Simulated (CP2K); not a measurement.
# NEXAFS of 2-methylpyridine from linear-response TDDFT, part 2 of 3

Where do the core excitations of 2-methylpyridine lie (C K edge), and which settings decide that?

CP2K 2026.2; core excitations of 2-methylpyridine by linear-response TDDFT with core-valence separation.

So far. Step 2 (Relaxing the start structure): The optimisation converged. Bond lengths (Å): C1–C2 1.507, C2–C3 1.406, C2–N7 1.349, C3–C4 1.392, C4–C5 1.397, C5–C6 1.395, C6–N7 1.346, C–H 1.089 to 1.100.

**3. C K edge, PBEh(45%), aug-cc-pVDZ (continued)**

Level of this step: core excitations by linear-response TDDFT with core-valence separation, all-electron GAPW, PBEh(45%) (CP2K).

224 basis functions. The leading line of an atom is its first one with 35 % of the strongest within 2.5 eV of its lowest line over the strength cut. The first lines with a strength over 0.0015, states within 0.01 eV together:

```
                     atom  energy (eV)  states  strength, one atom
 C1 (bonded to C and 3 H)       283.57       1              0.0027
                                283.76       1              0.0067
                                284.69       1              0.0132
                                284.78       1              0.0164
                                284.93       1              0.0049
                                285.37       1              0.0049
                                286.02       1              0.0040
 C2 (bonded to 2 C and N)       281.94       1              0.0594
                                287.00       1              0.0038
                                287.69       1              0.0029
                                288.02       1              0.0041
                                288.53       2              0.0092
                                288.64       1              0.0027
                                288.91       1              0.0016
 C3 (bonded to 2 C and H)       281.37       1              0.0478
                                284.23       1              0.0108
                                285.33       1              0.0042
                                285.65       1              0.0031
                                285.87       1              0.0023
                                286.68       1              0.0046
                                286.95       1              0.0016
 C4 (bonded to 2 C and H)       281.20       1              0.0551
                                284.51       1              0.0115
                                285.73       1              0.0026
                                286.15       1              0.0029
                                286.56       1              0.0023
                                287.18       1              0.0043
                                287.35       1              0.0030
 C5 (bonded to 2 C and H)       281.50       1              0.0502
                                284.20       1              0.0109
                                285.23       1              0.0018
                                285.89       1              0.0023
                                285.99       1              0.0026
                                286.33       1              0.0040
                                286.81       1              0.0040
C6 (bonded to C, N and H)       281.67       1              0.0561
                                285.14       1              0.0107
                                285.97       1              0.0028
                                286.63       1              0.0030
                                287.59       1              0.0025
                                287.68       1              0.0041
                                287.86       1              0.0019
```

On this uncorrected scale the thresholds (GW2X ionisation energy less its shift, from the run below) lie at C1 285.7, C2 287.2, C3 286.2, C4 286.6, C5 286.2 and C6 286.9 eV; lines above them are discretised continuum.

Broadened with Gaussians of full width 0.5 eV, alike atoms added (oscillator strength per eV; rows of zeros left out):

```
E (eV)    sum     C1     C2     C3
280.75  0.012  0.000  0.000  0.001
281.00  0.092  0.000  0.000  0.020
281.25  0.241  0.000  0.001  0.077
281.50  0.296  0.000  0.014  0.073
281.75  0.243  0.000  0.076  0.017
282.00  0.146  0.000  0.107  0.001
282.25  0.040  0.000  0.037  0.000
282.50  0.004  0.000  0.003  0.000
282.75  0.002  0.000  0.000  0.001
283.00  0.003  0.002  0.000  0.001
283.25  0.004  0.004  0.000  0.000
283.50  0.012  0.011  0.000  0.000
283.75  0.022  0.016  0.000  0.002
284.00  0.035  0.008  0.001  0.011
284.25  0.056  0.005  0.000  0.020
284.50  0.069  0.031  0.000  0.009
284.75  0.078  0.061  0.000  0.001
285.00  0.060  0.037  0.000  0.003
285.25  0.046  0.015  0.000  0.009
285.50  0.034  0.010  0.000  0.011
285.75  0.035  0.007  0.000  0.010
286.00  0.045  0.014  0.001  0.006
286.25  0.056  0.026  0.002  0.004
286.50  0.063  0.027  0.003  0.009
286.75  0.076  0.034  0.005  0.014
287.00  0.095  0.052  0.009  0.011
287.25  0.073  0.029  0.006  0.016
287.50  0.061  0.011  0.005  0.019
287.75  0.066  0.009  0.009  0.011
288.00  0.082  0.020  0.011  0.008
288.25  0.097  0.038  0.014  0.007
288.50  0.095  0.031  0.025  0.006
288.75  0.069  0.009  0.022  0.009
```

**4. GW2X correction, C K edge**

Changed: GW2X switched on. The orbitals of the earlier run with this functional and basis are copied in, so most of the SCF is skipped.

Input file run.inp:

```
&GLOBAL
  PROJECT mol
  RUN_TYPE ENERGY
  PRINT_LEVEL LOW
  PREFERRED_DIAG_LIBRARY SCALAPACK
&END GLOBAL
&FORCE_EVAL
  &DFT
    BASIS_SET_FILE_NAME EMSL_BASIS_SETS
    POTENTIAL_FILE_NAME POTENTIAL
    AUTO_BASIS RI_XAS MEDIUM
    CHARGE 0
    &MGRID
      CUTOFF 300
      REL_CUTOFF 50
      NGRIDS 5
    &END MGRID
    &QS
      METHOD GAPW
    &END QS
    &POISSON
      PERIODIC NONE
      PSOLVER WAVELET
    &END POISSON
    &SCF
      SCF_GUESS RESTART
      EPS_SCF 1.0E-07
      MAX_SCF 60
    &END SCF
    &XC
      &XC_FUNCTIONAL
        &HYB_GGA_XC_PBEH
          _BETA 0.45
        &END HYB_GGA_XC_PBEH
      &END XC_FUNCTIONAL
      &HF
        FRACTION 0.45
        &MEMORY
          MAX_MEMORY 6000
        &END MEMORY
      &END HF
    &END XC
    &XAS_TDP
      &DONOR_STATES
        DEFINE_EXCITED BY_INDEX
        ATOM_LIST 1 2 3 4 5 6
        STATE_TYPES 1s 1s 1s 1s 1s 1s
        N_SEARCH 7
        LOCALIZE
      &END DONOR_STATES
      TAMM_DANCOFF T
      N_EXCITED 30
      GRID C 150 200
      &KERNEL
        RI_REGION 3
        &XC_FUNCTIONAL
          &HYB_GGA_XC_PBEH
            _BETA 0.45
          &END HYB_GGA_XC_PBEH
        &END XC_FUNCTIONAL
        &EXACT_EXCHANGE
          FRACTION 0.45
        &END EXACT_EXCHANGE
      &END KERNEL
      &GW2X
      &END GW2X
    &END XAS_TDP
    &LOCALIZE
    &END LOCALIZE
  &END DFT
  &SUBSYS
    &CELL
      ABC 14 14 14
      PERIODIC NONE
    &END CELL
    &TOPOLOGY
      &CENTER_COORDINATES
      &END CENTER_COORDINATES
    &END TOPOLOGY
    &COORD
      C     2.213053   -0.254719    0.156264
      C     0.712514   -0.167159    0.053177
      C     0.059954    1.077575    0.016700
      C    -1.327773    1.120560   -0.087318
      C    -2.034533   -0.083004   -0.149375
      C    -1.306834   -1.272505   -0.103319
      N     0.034542   -1.332008   -0.006217
      H     2.697779    0.258012   -0.687485
      H     2.577058    0.222479    1.077784
      H     2.523183   -1.304974    0.155994
      H     0.642279    1.997940    0.070202
      H    -1.850630    2.076837   -0.118793
      H    -3.120585   -0.102335   -0.231348
      H    -1.820007   -2.236700   -0.146267
    &END COORD
    &KIND C
      BASIS_SET aug-cc-pVDZ
      POTENTIAL ALL
    &END KIND
    &KIND N
      BASIS_SET aug-cc-pVDZ
      POTENTIAL ALL
    &END KIND
    &KIND H
      BASIS_SET aug-cc-pVDZ
      POTENTIAL ALL
    &END KIND
  &END SUBSYS
&END FORCE_EVAL
```

Launch:

```bash
$ OMP_NUM_THREADS=2 cp2k.psmp -i run.inp -o run.out
```

Numbers of over 12 decimals in the logs are rounded to 6 here.

The program printed:

```text
 [... SCF ...]
 Total energy:                                              -287.321840
 [...]
  # Start of calculations for donor state of type 1s for atom   4 of kind C
    The following localized MO(s) have been associated with the donor state(s)
    based on the overlap with the components of a minimal STO basis:
                                             Spin   MO index     overlap(sum)
                                                1          4          0.97796
    The next best overlap for spin 1 is 0.00000 for MO with index    1
    Mulliken population analysis retricted to the associated MO(s) yields:
                                                  Spin  MO index     charge
                                                     1         4      0.976
    - GW2X correction for donor MO with spin  1 and MO index    4:
                             iteration                convergence (eV)
                                     1                       11.115303
                                     2                        2.087245
                                     3                        0.028613
                                     4                        0.000005
      Final GW2X shift for this donor MO (eV):   5.874606
    Calculations done:
    First singlet XAS excitation energy (eV):                287.079727
    Ionization potentials for XPS (GW2X):                    292.453648
  # Start of calculations for donor state of type 1s for atom   6 of kind C
    The following localized MO(s) have been associated with the donor state(s)
    based on the overlap with the components of a minimal STO basis:
                                             Spin   MO index     overlap(sum)
                                                1          3          0.98456
    The next best overlap for spin 1 is 0.00000 for MO with index    1
    Mulliken population analysis retricted to the associated MO(s) yields:
                                                  Spin  MO index     charge
                                                     1         3      0.984
    - GW2X correction for donor MO with spin  1 and MO index    3:
                             iteration                convergence (eV)
[...]
Final GW2X shift for this donor MO (eV):   5.771816
    Calculations done:
    First singlet XAS excitation energy (eV):                287.445056
    Ionization potentials for XPS (GW2X):                    292.701747
  # Computing the RI 3-center Exchange integrals for batch    2(/   3) of 2 atoms of kind: C
  # Start of calculations for donor state of type 1s for atom   3 of kind C
    The following localized MO(s) have been associated with the donor state(s)
    based on the overlap with the components of a minimal STO basis:
                                             Spin   MO index     overlap(sum)
[...]
The following localized MO(s) have been associated with the donor state(s)
    based on the overlap with the components of a minimal STO basis:
                                             Spin   MO index     overlap(sum)
[...]
The next best overlap for spin 1 is 0.00000 for MO with index    1
    Mulliken population analysis retricted to the associated MO(s) yields:
                                                  Spin  MO index     charge
[...]
- GW2X correction for donor MO with spin  1 and MO index    5:
                             iteration                convergence (eV)
[...]
Final GW2X shift for this donor MO (eV):   5.766341
    Calculations done:
    First singlet XAS excitation energy (eV):                287.266425
    Ionization potentials for XPS (GW2X):                    291.961790
  # Computing the RI 3-center Exchange integrals for batch    3(/   3) of 2 atoms of kind: C
  # Start of calculations for donor state of type 1s for atom   1 of kind C
    The following localized MO(s) have been associated with the donor state(s)
    based on the overlap with the components of a minimal STO basis:
                                             Spin   MO index     overlap(sum)
[...]
The next best overlap for spin 1 is 0.00000 for MO with index    1
    Mulliken population analysis retricted to the associated MO(s) yields:
                                                  Spin  MO index     charge
[...]
- GW2X correction for donor MO with spin  1 and MO index    7:
                             iteration                convergence (eV)
[...]
Final GW2X shift for this donor MO (eV):   6.338500
    Calculations done:
    First singlet XAS excitation energy (eV):                289.463764
    Ionization potentials for XPS (GW2X):                    292.060114
  # Start of calculations for donor state of type 1s for atom   2 of kind C
    The following localized MO(s) have been associated with the donor state(s)
    based on the overlap with the components of a minimal STO basis:
                                             Spin   MO index     overlap(sum)
                                                1          2          0.98337
    The next best overlap for spin 1 is 0.00000 for MO with index    1
    Mulliken population analysis retricted to the associated MO(s) yields:
                                                  Spin  MO index     charge
                                                     1         2      0.982
    - GW2X correction for donor MO with spin  1 and MO index    2:
                             iteration                convergence (eV)
[...]
3                        0.032085
                                     4                        0.000006
      Final GW2X shift for this donor MO (eV):   5.494151
    Calculations done:
    First singlet XAS excitation energy (eV):                287.429957
    Ionization potentials for XPS (GW2X):                    292.708021
  !===========================================================================!
  !     End of TDDFPT driven X-rays absorption spectroscopy calculations      !
  !===========================================================================!
 ENERGY| Total FORCE_EVAL ( QS ) energy [hartree]           -285.751301
```

Elapsed: 66 s, on 2 threads of Arm Neoverse V1, shared host; peak memory 3 GiB.

The closing ENERGY line (-285.751 Ha) differs from the SCF total energy (-287.322 Ha); it is printed after the GW2X step and isn't used here.

Against PBEh(45%) in aug-cc-pVDZ, the leading lines move by +6.34 eV (C1, to 290.10), +5.49 eV (C2, to 287.43), +5.71 eV (C3, to 287.08), +5.88 eV (C4, to 287.08), +5.77 eV (C5, to 287.27) and +5.77 eV (C6, to 287.44).

```
atom  GW2X shift (eV)  core ionisation energy (eV)  leading line (eV)  term value (eV)
  C1             6.34                       292.06             290.10             1.96
  C2             5.49                       292.71             287.43             5.28
  C3             5.72                       291.91             287.08             4.83
  C4             5.87                       292.45             287.08             5.37
  C5             5.77                       291.96             287.27             4.69
  C6             5.77                       292.70             287.44             5.26
```

**5. Another functional, C K edge**

Changed: functional from PBEh(45%) to PBEh(60%).

Input file run.inp:

```
&GLOBAL
  PROJECT mol
  RUN_TYPE ENERGY
  PRINT_LEVEL LOW
  PREFERRED_DIAG_LIBRARY SCALAPACK
&END GLOBAL
&FORCE_EVAL
  &DFT
    BASIS_SET_FILE_NAME EMSL_BASIS_SETS
    POTENTIAL_FILE_NAME POTENTIAL
    AUTO_BASIS RI_XAS MEDIUM
    CHARGE 0
    &MGRID
      CUTOFF 300
      REL_CUTOFF 50
      NGRIDS 5
    &END MGRID
    &QS
      METHOD GAPW
    &END QS
    &POISSON
      PERIODIC NONE
      PSOLVER WAVELET
    &END POISSON
    &SCF
      SCF_GUESS ATOMIC
      EPS_SCF 1.0E-07
      MAX_SCF 60
    &END SCF
    &XC
      &XC_FUNCTIONAL
        &HYB_GGA_XC_PBEH
          _BETA 0.60
        &END HYB_GGA_XC_PBEH
      &END XC_FUNCTIONAL
      &HF
        FRACTION 0.6
        &MEMORY
          MAX_MEMORY 6000
        &END MEMORY
      &END HF
    &END XC
    &XAS_TDP
      &DONOR_STATES
        DEFINE_EXCITED BY_INDEX
        ATOM_LIST 1 2 3 4 5 6
        STATE_TYPES 1s 1s 1s 1s 1s 1s
        N_SEARCH 7
        LOCALIZE
      &END DONOR_STATES
      TAMM_DANCOFF T
      N_EXCITED 30
      GRID C 150 200
      &KERNEL
        RI_REGION 3
        &XC_FUNCTIONAL
          &HYB_GGA_XC_PBEH
            _BETA 0.60
          &END HYB_GGA_XC_PBEH
        &END XC_FUNCTIONAL
        &EXACT_EXCHANGE
          FRACTION 0.6
        &END EXACT_EXCHANGE
      &END KERNEL
    &END XAS_TDP
    &LOCALIZE
    &END LOCALIZE
  &END DFT
  &SUBSYS
    &CELL
      ABC 14 14 14
      PERIODIC NONE
    &END CELL
    &TOPOLOGY
      &CENTER_COORDINATES
      &END CENTER_COORDINATES
    &END TOPOLOGY
    &COORD
      C     2.213053   -0.254719    0.156264
      C     0.712514   -0.167159    0.053177
      C     0.059954    1.077575    0.016700
      C    -1.327773    1.120560   -0.087318
      C    -2.034533   -0.083004   -0.149375
      C    -1.306834   -1.272505   -0.103319
      N     0.034542   -1.332008   -0.006217
      H     2.697779    0.258012   -0.687485
      H     2.577058    0.222479    1.077784
      H     2.523183   -1.304974    0.155994
      H     0.642279    1.997940    0.070202
      H    -1.850630    2.076837   -0.118793
      H    -3.120585   -0.102335   -0.231348
      H    -1.820007   -2.236700   -0.146267
    &END COORD
    &KIND C
      BASIS_SET aug-cc-pVDZ
      POTENTIAL ALL
    &END KIND
    &KIND N
      BASIS_SET aug-cc-pVDZ
      POTENTIAL ALL
    &END KIND
    &KIND H
      BASIS_SET aug-cc-pVDZ
      POTENTIAL ALL
    &END KIND
  &END SUBSYS
&END FORCE_EVAL
```

The program printed:

```text
 [... SCF ...]
 Total energy:                                              -287.345689
 [...]
  # Start of calculations for donor state of type 1s for atom   4 of kind C
    The following localized MO(s) have been associated with the donor state(s)
    based on the overlap with the components of a minimal STO basis:
                                             Spin   MO index     overlap(sum)
                                                1          4          0.98124
[...]
Mulliken population analysis retricted to the associated MO(s) yields:
                                                  Spin  MO index     charge
                                                     1         2      0.986
    Calculations done:
    First singlet XAS excitation energy (eV):                285.830465
  !===========================================================================!
  !     End of TDDFPT driven X-rays absorption spectroscopy calculations      !
  !===========================================================================!
 ENERGY| Total FORCE_EVAL ( QS ) energy [hartree]           -287.345689
```

The job ended after 2.4 min (2 threads; peak memory 2.8 GiB).

Against PBEh(45%) in aug-cc-pVDZ, the leading lines move by +3.89 eV (C2, to 285.83), +4.11 eV (C3, to 285.48), +3.97 eV (C4, to 285.17), +4.08 eV (C5, to 285.58) and +3.94 eV (C6, to 285.61); the strength of C2's goes from 0.0594 to 0.0688. For C1 the rule picks another line of the list in the two runs, so no shift is given. The next line of C2 over the strength cut lies 5.76 eV higher, against 5.06.

[end of part 2 of 3]

[Banner, clock and machine lines of the logs are left out without a mark of their own.]

[Logs are printed without paths, hosts, clocks, repeated set-up lines and the standing remarks that a program may print on its own settings, such as how far it seeks lower states.]

[Hosts, paths, dates, database ids (printed as entryN), source tags and the programs' standing remarks are cut or masked in the printed files.]
